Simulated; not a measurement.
# Cd chain started as a zigzag under tension and compression, part 2 of 4

Does stretching change the magnetism or the channel count of the Cd chain started as a zigzag?

DFT PBE, plane waves, PAW; relaxation of a chain's period (the session's first sound run).

So far. Step 2 (Relaxing the period): The cell's length comes to 6.174 Å with no moment. That is +28 % against the start, more than a small adjustment.

### 3. Strain along the wire, period over the relaxed period 0.88, k-mesh 1×1×15

This step: DFT PBE, plane waves, PAW; relaxation at a fixed period.

The period is set to 0.88 times the relaxed one and the atoms relax within it: the two rows can move towards or away from each other, so bond angles take up part of the strain.

The cell differs from the one that the last finished run ended in (c 6.174 → 5.433 Å).

Input file input.yaml:

```yaml
crystal:
  lattice:
    - [9.0, 0.0, 0.0]
    - [0.0, 7.5, 0.0]
    - [0.0, 0.0, 5.4334596587]
  atoms:
    - { symbol: Cd, position: [0.451387441, 0.5, 0.0], spin: 0.5 }
    - { symbol: Cd, position: [0.548612559, 0.5, 0.5], spin: 0.5 }
magnetization:
  spin_polarized: true
kpoints:
  mp_grid: { grid: [1, 1, 15] }
scf:
  occupations: { method: fermi_dirac, width: 0.05 }
hamiltonian:
  xc: pbe
relax:
  max_steps: 40
```

Launch:

```console
> dft run input.yaml --threads 4 --pin off --max-ram 8192MiB --backend cpu --events-out ev --progress --plain --runs-dir out
```

Numbers of over 12 decimals in the logs are rounded to 6 here.

Output:

```text
[...]
Crystal: 2 atoms, lattice volume = 366.759 Å³
Basis set: ecut = 420 eV, 7201 PW (Γ), exchange–correlation on 128×108×80 points (8 copies of the dense FFT grid, shifted against one another)
Bands: 25, of which v1, the nominal top of the filled ones, is band 20 counted from 1 (19 counted from 0)
Symmetry: 8 space group operations
[...]
k-points: 8 of 15
[...]
Starting moments: Σ|m| = 1 μB on 2 of 2 sites
[...]
SCF iter  10: F=-16507.535829 eV  HF=-16507.535829 eV  |F-HF|=2.08e-8  |Δ(HF+E_count)|=   9.72e-8  Δρ=1.39e-6 (↑1.39e-6 ↓1.22e-6)  dr2=2.47e-8  dr2_m=1.38e-10  M=-0.000 μB ∫|m|=0.000 μB  ethr=4.19e-11  ⟨swp⟩=3.0  Hψ=976  notcnv=0
[...]
SCF 1 converged in 10 iterations: F = -16507.535829 eV  dr2 = 2.47e-8
[...]
relax step   1: F+E_penalty+E_count = -16507.53582896 eV  Δ(F+E_penalty+E_count) = +0.000e0 eV  max|allowed force component| = 1.525e-1 eV/Å  Δτ_max = 0.0000 Å  (10 SCF iters, dr2 threshold 2.50e-6 eV, accepted)
[...]
SCF iter   7: F=-16507.552725 eV  HF=-16507.552725 eV  |F-HF|=6.04e-10  |Δ(HF+E_count)|=   1.06e-8  Δρ=5.28e-7 (↑3.02e-7 ↓5.28e-7)  dr2=1.22e-9  dr2_m=4.45e-10  M=0.000 μB ∫|m|=0.000 μB  ethr=1.43e-11  ⟨swp⟩=1.0  Hψ=1113  notcnv=0
[...]
SCF 2 converged in 7 iterations: F = -16507.552725 eV  dr2 = 1.22e-9
relax step   2: F+E_penalty+E_count = -16507.55272491 eV  Δ(F+E_penalty+E_count) = -1.690e-2 eV  max|allowed force component| = 1.456e-1 eV/Å  Δτ_max = 0.0564 Å  (7 SCF iters, dr2 threshold 1.45e-6 eV, accepted)
SCF iter   1: F=—  HF=-16507.567873 eV  |F-HF|=—  |Δ(HF+E_count)|=         —  Δρ=4.49e-3 (↑4.49e-3 ↓4.24e-3)  dr2=7.58e-3  dr2_m=6.24e-2  M=0.000 μB ∫|m|=0.052 μB  β_m=0.30  ethr=2.64e-4  ⟨swp⟩=8.2  Hψ=1675  notcnv=0
[...]
SCF iter   9: F=-16507.597811 eV  HF=-16507.597811 eV  |F-HF|=7.28e-11  |Δ(HF+E_count)|=   2.91e-9  Δρ=8.56e-8 (↑8.56e-8 ↓7.91e-8)  dr2=4.01e-12  dr2_m=2.17e-11  M=0.000 μB ∫|m|=0.000 μB  ethr=1.00e-12  ⟨swp⟩=1.0  Hψ=1136  notcnv=0
[...]
SCF 3 converged in 9 iterations: F = -16507.597811 eV  dr2 = 4.01e-12
relax step   3: F+E_penalty+E_count = -16507.59781083 eV  Δ(F+E_penalty+E_count) = -4.509e-2 eV  max|allowed force component| = 7.724e-2 eV/Å  Δτ_max = 0.1950 Å  (9 SCF iters, dr2 threshold 1.32e-6 eV, accepted)
[...]
relax step   4: F+E_penalty+E_count = -16507.61108844 eV  Δ(F+E_penalty+E_count) = -1.328e-2 eV  max|allowed force component| = 5.470e-3 eV/Å  Δτ_max = 0.1909 Å  (8 SCF iters, dr2 threshold 1.68e-6 eV, accepted)
[...]
relax step   5: F+E_penalty+E_count = -16507.61108844 eV  Δ(F+E_penalty+E_count) = -8.367e-10 eV  max|allowed force component| = 5.476e-3 eV/Å  Δτ_max = 0.0000 Å  (3 SCF iters, accepted)
SCF iter   1: F=—  HF=-16507.611110 eV  |F-HF|=—  |Δ(HF+E_count)|=         —  Δρ=2.57e-4 (↑2.57e-4 ↓2.53e-4)  dr2=1.32e-5  dr2_m=2.16e-4  M=-0.000 μB ∫|m|=0.003 μB  β_m=0.30  ethr=4.01e-7  ⟨swp⟩=3.0  Hψ=1104  notcnv=0
[...]
SCF iter   8: F=-16507.611163 eV  HF=-16507.611163 eV  |F-HF|=0.00e0  |Δ(HF+E_count)|=  2.40e-10  Δρ=2.15e-8 (↑1.88e-8 ↓2.15e-8)  dr2=6.56e-13  dr2_m=1.09e-12  M=-0.000 μB ∫|m|=0.000 μB  ethr=1.00e-12  ⟨swp⟩=1.0  Hψ=1040  notcnv=0
[...]
SCF 6 converged in 8 iterations: F = -16507.611163 eV  dr2 = 6.56e-13
relax step   6: F+E_penalty+E_count = -16507.61116284 eV  Δ(F+E_penalty+E_count) = -7.439e-5 eV  max|allowed force component| = 1.147e-3 eV/Å  Δτ_max = 0.0112 Å  (8 SCF iters, accepted)
SCF converged after 8 iterations
Magnetization: -0.0000 μB (20.0000 up, 20.0000 down)
Absolute magnetization: 0.0000 μB (∫|ρ↑−ρ↓|, with the PAW one-centre terms)
[...]
Per-site moments (μB) at R_I (Å): [(1.5035696147940973e-8, 1.330209), (1.5035696257474106e-8, 1.330209)]
Free energy (F): -16507.611163 eV
[...]
Internal energy: -16507.611163 eV  (E = F + TS)
E sigma→0 (E₀):  -16507.611163 eV
Fermi energy:    -1.177704 eV
[...]
--- Forces (eV/Å), atoms counted from 1 ---
  atom   1  Cd     0.00114694     0.00000000     0.00000000
  atom   2  Cd    -0.00114694     0.00000000     0.00000000
  max |Σ_I F_I| component: 0.00e0 eV/Å
--- Relaxed structure (6 steps of the walk, 6 accepted, 0 SCFs on fresh bases) ---
  F+E_penalty+E_count = -16507.61116284 eV   max|allowed force component| = 1.147e-3 eV/Å
  atoms:
    - { symbol: Cd, position: [0.403481, 0.5, 0.0] }
    - { symbol: Cd, position: [0.596519, 0.5, 0.5] }
```

Run time: 14 s. Hardware: 4 threads of Arm Neoverse V2, shared host; peak memory 0.63 GiB; 53 s of CPU time.

Step by step:

```csv
step,energy less that of the first step (eV),largest force component (eV/Å)
1,0.0000,0.1525
2,-0.0169,0.1456
3,-0.0620,0.0772
4,-0.0753,0.0055
5,-0.0753,0.0055
6,-0.0753,0.0011
```

Forces are held to the 8 operations that the run works with; a distortion that breaks them can't arise in this run.

The atoms that moved most (Å):

```csv
atom,dx,dy,dz,length
Cd1,-0.431,0.000,0.000,0.431
Cd2,0.431,0.000,0.000,0.431
```

The relaxed structure:

```xyz
2
Lattice="9.0000 0.0000 0.0000 0.0000 7.5000 0.0000 0.0000 0.0000 5.4335" Properties=species:S:1:pos:R:3
Cd    3.6313    3.7500    0.0000
Cd    5.3687    3.7500    2.7167
```

The relaxation ends 38 meV an atom lower, with a largest force component of 0.0011 eV/Å. The starting moments have collapsed: the run ends non-magnetic.

### 4. At a set period, period over the relaxed period 0.88, k-mesh 1×1×15

This step: DFT PBE, plane waves, PAW; channels and complex bands of a perfect chain.

The period is set to 0.88 times the relaxed one: the two rows can move towards or away from each other, so bond angles take up part of the strain.

input.yaml, the sections that differ from step 3:

```yaml
crystal:
  lattice:
    - [9.0, 0.0, 0.0]
    - [0.0, 7.5, 0.0]
    - [0.0, 0.0, 5.4334596587]
  atoms:
    - { symbol: Cd, position: [0.4034806085, 0.5, 0.0], spin: 0.5 }
    - { symbol: Cd, position: [0.5965193915, 0.5, 0.5], spin: 0.5 }
output:
  transmission:
    e_range: [-2, 2]
    de: 0.035
    kmesh: [1, 1]
    reduced_basis: true
    leads: [[0, 0]]
  stress: true
# magnetization, kpoints, scf, hamiltonian: as in step 3
# relax: removed
```

Output:

```text
[...]
Crystal: 2 atoms, lattice volume = 366.759 Å³
Basis set: ecut = 420 eV, 7201 PW (Γ)
Bands: 25, of which v1, the nominal top of the filled ones, is band 20 counted from 1 (19 counted from 0)
Symmetry: 8 space group operations
[...]
k-points: 8 of 15
[...]
Starting moments: Σ|m| = 1 μB on 2 of 2 sites
[...]
SCF iter  11: F=-16507.611202 eV  HF=-16507.611202 eV  |F-HF|=6.18e-11  |Δ(HF+E_count)|=   7.90e-9  Δρ=9.30e-8 (↑9.06e-8 ↓9.30e-8)  dr2=2.74e-11  dr2_m=2.09e-11  M=0.000 μB ∫|m|=0.000 μB  ethr=3.24e-11  ⟨swp⟩=3.0  Hψ=976  notcnv=0
SCF 1 converged in 11 iterations: F = -16507.611202 eV  dr2 = 2.74e-11
[...]
transmission: 14 of 84 steps passed
transmission: 21 of 84 steps passed
[...]
transmission: 84 of 84 steps passed
Second SCF, for the conductance: iteration 1, dr2 3.743e-10 eV
Second SCF, for the conductance: iteration 2, dr2 1.272e-10 eV
Second SCF, for the conductance: iteration 3, dr2 6.889e-11 eV
transmission: 14 of 84 steps passed
transmission: 21 of 84 steps passed
[...]
transmission: 84 of 84 steps passed
SCF converged after 11 iterations
Magnetization: 0.0000 μB (20.0000 up, 20.0000 down)
Absolute magnetization: 0.0000 μB (∫|ρ↑−ρ↓|, with the PAW one-centre terms)
[...]
Per-site moments (μB) at R_I (Å): [(-5.309863103515294e-7, 1.330209), (-5.309863103274624e-7, 1.330209)]
Free energy (F): -16507.611202 eV
[...]
Internal energy: -16507.611202 eV  (E = F + TS)
E sigma→0 (E₀):  -16507.611202 eV
Fermi energy:    -1.177740 eV
[...]
--- Stress (GPa, compression-positive) ---
        0.059084       0.000000       0.000000
        0.000000      -0.150874       0.000000
        0.000000       0.000000       0.065958
  P = ⅓ Tr σ = -0.0086 GPa (-0.086 kbar)
--- Band table (eV; the first three rows and the last of 16) ---
  k-point 0 ↑: bands = [... 16 lower, -9.5998, -9.5249, -5.1112, -2.0849, 0.0822, 0.5421, 0.8476, 1.8626, ... 1 higher]
  k-point 1 ↑: bands = [... 16 lower, -9.6001, -9.5185, -5.0888, -2.1150, 0.1053, 0.3583, 0.8619, 2.1335, ... 1 higher]
  k-point 2 ↑: bands = [... 16 lower, -9.6002, -9.5056, -5.0214, -2.2156, 0.0508, 0.1743, 0.9004, 2.1643, ... 1 higher]
  k-point 7 ↓: bands = [... 16 lower, -9.5213, -9.5043, -4.0241, -3.7066, 0.1371, 0.3854, 1.1456, 1.4351, ... 1 higher]
--- Transmission ---
  basis      : 595 plane waves across, 7 finite elements along
  points     : 1, standing for a mesh of 1 x 1
  filling    : by a second SCF (3 iterations) under fermi_dirac of width 0.025852 eV on a mesh of 1 x 1 x 22, whose Fermi level is -1.173083 eV; it warned of seeded_moment_not_kept
  energies   : 115 from -2.000000 to 1.990000 eV about the Fermi level, 0.035000 eV apart; the leads are filled to 0.000000 eV, and channels, transmission and decay are at -0.005000 eV
  crystal 0  : Cd2, at the sites [0, 0], period 5.4335 Å: whole cells are its period
    offset         : up to 0.0000 Å between an atom of the period and one for which it stands
    filled         : 0.1 meV over the level at which it is neutral
    channels       : 0.000000e0 up, 0.000000e0 down
    conductance    : 1.3370e-1 S/m² at 300 K; may be off by some 0.4 % by where its bands' edges are placed, 0.1 % from the distance to neutral
    slowest decay  : 0.2625 /Å at (0.0000, 0.0000)
```

Elapsed: 2 min, on 4 threads; peak memory 0.71 GiB.

In the SCF lines HF is the Harris–Foulkes energy and dr2 the Hartree energy of the density residual, in eV; the loop may stop once dr2 is under the threshold and the program's other checks hold. Hψ counts applications of the Hamiltonian.

Numbers from this step:

- channels at the energy nearest the Fermi level, spin up: 0
- channels at the energy nearest the Fermi level, spin down: 0
- conductance of the lead as this run defines it: 1.16e-15 G₀
- slowest decay in the lead at the energy nearest the Fermi level: 0.2625 Å⁻¹
- band gap: 1.833 eV

The open channels of the lead by energy, zero at the Fermi level:

```csv
energy (eV),spin up,spin down
-2.000,1,1
-1.895,1,1
-1.790,1,1
-1.685,1,1
-1.615,1,1
-1.510,1,1
-1.405,1,1
-1.300,1,1
-1.195,1,1
-1.090,1,1
-0.985,1,1
-0.915,1,1
-0.810,0,0
-0.705,0,0
-0.600,0,0
-0.495,0,0
-0.390,0,0
-0.285,0,0
-0.215,0,0
-0.110,0,0
-0.005,0,0
0.100,0,0
0.205,0,0
0.310,0,0
0.415,0,0
0.485,0,0
0.590,0,0
0.695,0,0
0.800,0,0
0.905,0,0
1.010,2,2
1.115,2,2
1.185,2,2
1.290,3,3
1.395,3,3
1.500,3,3
1.605,3,3
1.710,3,3
1.815,2,2
1.885,2,2
```

At the computed energy nearest the Fermi level there are 0 spin-up and 0 spin-down channels, and the thermal average gives 1.2e-15 G₀; the gap is 1.83 eV.

### 5. At a strained period, period over the relaxed period 0.92, k-mesh 1×1×15

This step: DFT PBE, plane waves, PAW; relaxation at a fixed period.

The period is set to 0.92 times the relaxed one and the atoms relax within it: the two rows can move towards or away from each other, so bond angles take up part of the strain.

The cell differs from the one that the last finished run ended in (c 5.433 → 5.680 Å).

input.yaml, the sections that differ from step 4:

```yaml
crystal:
  lattice:
    - [9.0, 0.0, 0.0]
    - [0.0, 7.5, 0.0]
    - [0.0, 0.0, 5.6804350977]
  atoms:
    - { symbol: Cd, position: [0.451387441, 0.5, 0.0], spin: 0.5 }
    - { symbol: Cd, position: [0.548612559, 0.5, 0.5], spin: 0.5 }
relax:
  max_steps: 40
# magnetization, kpoints, scf, hamiltonian: as in step 4
# output: removed
```

Output:

```text
[...]
Crystal: 2 atoms, lattice volume = 383.429 Å³
Basis set: ecut = 420 eV, 7517 PW (Γ), exchange–correlation on 128×108×80 points (8 copies of the dense FFT grid, shifted against one another)
Bands: 25, of which v1, the nominal top of the filled ones, is band 20 counted from 1 (19 counted from 0)
Symmetry: 8 space group operations
[...]
k-points: 8 of 15
[...]
--- Forces (eV/Å), atoms counted from 1 ---
  atom   1  Cd     0.00069778     0.00000000     0.00000000
  atom   2  Cd    -0.00069778     0.00000000     0.00000000
  max |Σ_I F_I| component: 0.00e0 eV/Å
--- Relaxed structure (4 steps of the walk, 4 accepted, 0 SCFs on fresh bases) ---
  F+E_penalty+E_count = -16507.61911047 eV   max|allowed force component| = 6.978e-4 eV/Å
  atoms:
    - { symbol: Cd, position: [0.419209, 0.5, 0.0] }
    - { symbol: Cd, position: [0.580791, 0.5, 0.5] }
[key lines of the parts left out:]
SCF converged after 8 iterations
Magnetization: 0.0000 μB (20.0000 up, 20.0000 down)
Free energy (F): -16507.619110 eV
Fermi energy:    -1.182749 eV
```

Run time: 9.6 s. Hardware: 4 threads; peak memory 0.64 GiB; 35 s of CPU time.

Step by step:

```csv
step,energy less that of the first step (eV),largest force component (eV/Å)
1,0.0000,0.0629
2,-0.0030,0.0601
3,-0.0192,0.0186
4,-0.0205,0.0007
```

The run keeps the 8 symmetry operations that it works with, so distortions that break them were not tested.

The atoms that moved most (Å):

```csv
atom,dx,dy,dz,length
Cd1,-0.290,0.000,0.000,0.290
Cd2,0.290,0.000,0.000,0.290
```

Final coordinates:

```xyz
2
Lattice="9.0000 0.0000 0.0000 0.0000 7.5000 0.0000 0.0000 0.0000 5.6804" Properties=species:S:1:pos:R:3
Cd    3.7729    3.7500    0.0000
Cd    5.2271    3.7500    2.8402
```

The relaxation ends 10 meV an atom lower, with a largest force component of 7.0e-4 eV/Å. The starting moments have collapsed: the run ends non-magnetic.

### 6. The chain at a fixed length, period over the relaxed period 0.92, k-mesh 1×1×15

This step: DFT PBE, plane waves, PAW; channels and complex bands of a perfect chain.

The period is set to 0.92 times the relaxed one: the two rows can move towards or away from each other, so bond angles take up part of the strain.

input.yaml, the sections that differ from step 5:

```yaml
crystal:
  lattice:
    - [9.0, 0.0, 0.0]
    - [0.0, 7.5, 0.0]
    - [0.0, 0.0, 5.6804350977]
  atoms:
    - { symbol: Cd, position: [0.4192093322, 0.5, 0.0], spin: 0.5 }
    - { symbol: Cd, position: [0.5807906678, 0.5, 0.5], spin: 0.5 }
output:
  transmission:
    e_range: [-2, 2]
    de: 0.035
    kmesh: [1, 1]
    reduced_basis: true
    leads: [[0, 0]]
  stress: true
# magnetization, kpoints, scf, hamiltonian: as in step 5
# relax: removed
```

Output:

```text
[...]
Crystal: 2 atoms, lattice volume = 383.429 Å³
Basis set: ecut = 420 eV, 7517 PW (Γ)
Bands: 25, of which v1, the nominal top of the filled ones, is band 20 counted from 1 (19 counted from 0)
Symmetry: 8 space group operations
[...]
k-points: 8 of 15
[...]
Starting moments: Σ|m| = 1 μB on 2 of 2 sites
[...]
--- Transmission ---
  basis      : 595 plane waves across, 7 finite elements along
  points     : 1, standing for a mesh of 1 x 1
[...]
crystal 0  : Cd2, at the sites [0, 0], period 5.6804 Å: whole cells are its period
[...]
filled         : 0.1 meV over the level at which it is neutral
    channels       : 0.000000e0 up, 0.000000e0 down
[...]
slowest decay  : 0.2586 /Å at (0.0000, 0.0000)
[key lines of the parts left out:]
SCF converged after 11 iterations
Magnetization: 0.0000 μB (20.0000 up, 20.0000 down)
Free energy (F): -16507.619138 eV
Fermi energy:    -1.182767 eV
P = ⅓ Tr σ = -0.0102 GPa (-0.102 kbar)
```

Run time: 93 s. Hardware: 4 threads; peak memory 0.69 GiB.

At the computed energy nearest the Fermi level there are 0 spin-up and 0 spin-down channels, and the thermal average gives 4.0e-14 G₀.

### 7. At a strained period, period over the relaxed period 0.96, k-mesh 1×1×14

This step: DFT PBE, plane waves, PAW; relaxation at a fixed period.

The period is set to 0.96 times the relaxed one and the atoms relax within it: the two rows can move towards or away from each other, so bond angles take up part of the strain.

The cell differs from the one that the last finished run ended in (c 5.680 → 5.927 Å).

input.yaml, the sections that differ from step 6:

```yaml
crystal:
  lattice:
    - [9.0, 0.0, 0.0]
    - [0.0, 7.5, 0.0]
    - [0.0, 0.0, 5.9274105367]
  atoms:
    - { symbol: Cd, position: [0.451387441, 0.5, 0.0], spin: 0.5 }
    - { symbol: Cd, position: [0.548612559, 0.5, 0.5], spin: 0.5 }
kpoints:
  mp_grid: { grid: [1, 1, 14] }
relax:
  max_steps: 40
# magnetization, scf, hamiltonian: as in step 6
# output: removed
```

Output:

```text
[...]
Crystal: 2 atoms, lattice volume = 400.100 Å³
Basis set: ecut = 420 eV, 7785 PW (Γ), exchange–correlation on 128×108×80 points (8 copies of the dense FFT grid, shifted against one another)
Bands: 25, of which v1, the nominal top of the filled ones, is band 20 counted from 1 (19 counted from 0)
Symmetry: 8 space group operations
[...]
k-points: 8 of 14
[...]
--- Forces (eV/Å), atoms counted from 1 ---
  atom   1  Cd     0.00122236     0.00000000     0.00000000
  atom   2  Cd    -0.00122236     0.00000000     0.00000000
  max |Σ_I F_I| component: 0.00e0 eV/Å
--- Relaxed structure (3 steps of the walk, 3 accepted, 0 SCFs on fresh bases) ---
  F+E_penalty+E_count = -16507.62754693 eV   max|allowed force component| = 1.222e-3 eV/Å
  atoms:
    - { symbol: Cd, position: [0.437890, 0.5, 0.0] }
    - { symbol: Cd, position: [0.562110, 0.5, 0.500000] }
[key lines of the parts left out:]
SCF converged after 9 iterations
Magnetization: 0.0000 μB (20.0000 up, 20.0000 down)
Free energy (F): -16507.627547 eV
Fermi energy:    -1.170531 eV
```

The job ended after 7.8 s (4 threads; peak memory 0.65 GiB).

Relaxation path:

```csv
step,energy less that of the first step (eV),largest force component (eV/Å)
1,0.0000,0.0184
2,-0.0003,0.0173
3,-0.0022,0.0012
```

Forces are held to the 8 operations that the run works with; a distortion that breaks them can't arise in this run.

The atoms that moved most (Å):

```csv
atom,dx,dy,dz,length
Cd1,-0.121,0.000,0.000,0.121
Cd2,0.121,0.000,0.000,0.121
```

The relaxed structure:

```
Cd
1.0
     9.00000    0.00000    0.00000
     0.00000    7.50000    0.00000
     0.00000    0.00000    5.92741
Cd
2
Direct
  0.43789 0.50000 0.00000
  0.56211 0.50000 0.50000
```

The relaxation ends 1.1 meV an atom lower, with a largest force component of 0.0012 eV/Å. The starting moments have collapsed: the run ends non-magnetic.

### 8. The chain at a fixed length, period over the relaxed period 0.96, k-mesh 1×1×14

This step: DFT PBE, plane waves, PAW; channels and complex bands of a perfect chain.

The period is set to 0.96 times the relaxed one: the two rows can move towards or away from each other, so bond angles take up part of the strain.

input.yaml, the sections that differ from step 7:

```yaml
crystal:
  lattice:
    - [9.0, 0.0, 0.0]
    - [0.0, 7.5, 0.0]
    - [0.0, 0.0, 5.9274105367]
  atoms:
    - { symbol: Cd, position: [0.4378901157, 0.5, 0.0], spin: 0.5 }
    - { symbol: Cd, position: [0.5621098843, 0.5, 0.5], spin: 0.5 }
output:
  transmission:
    e_range: [-2, 2]
    de: 0.035
    kmesh: [1, 1]
    reduced_basis: true
    leads: [[0, 0]]
  stress: true
# magnetization, kpoints, scf, hamiltonian: as in step 7
# relax: removed
```

Output:

```text
[...]
Crystal: 2 atoms, lattice volume = 400.100 Å³
Basis set: ecut = 420 eV, 7785 PW (Γ)
Bands: 25, of which v1, the nominal top of the filled ones, is band 20 counted from 1 (19 counted from 0)
Symmetry: 8 space group operations
[...]
k-points: 8 of 14
[...]
Starting moments: Σ|m| = 1 μB on 2 of 2 sites
[...]
--- Transmission ---
  basis      : 595 plane waves across, 8 finite elements along
  points     : 1, standing for a mesh of 1 x 1
[...]
crystal 0  : Cd2, at the sites [0, 0], period 5.9274 Å: whole cells are its period
[...]
filled         : 0.1 meV over the level at which it is neutral
    channels       : 0.000000e0 up, 0.000000e0 down
[...]
slowest decay  : 0.1968 /Å at (0.0000, 0.0000)
[key lines of the parts left out:]
SCF converged after 11 iterations
Magnetization: 0.0000 μB (20.0000 up, 20.0000 down)
Free energy (F): -16507.627580 eV
Fermi energy:    -1.170544 eV
P = ⅓ Tr σ = -0.0185 GPa (-0.185 kbar)
```

The job ended after 1.8 min (4 threads; peak memory 0.77 GiB).

At the computed energy nearest the Fermi level there are 0 spin-up and 0 spin-down channels, and the thermal average gives 2.7e-12 G₀.

[end of part 2 of 4]

[Logs are printed without paths, hosts, clocks, repeated set-up lines and the standing remarks that a program may print on its own settings, such as how far it seeks lower states.]

[Hosts, paths, dates, database ids (printed as entryN), source tags and the programs' standing remarks are cut or masked in the printed files.]
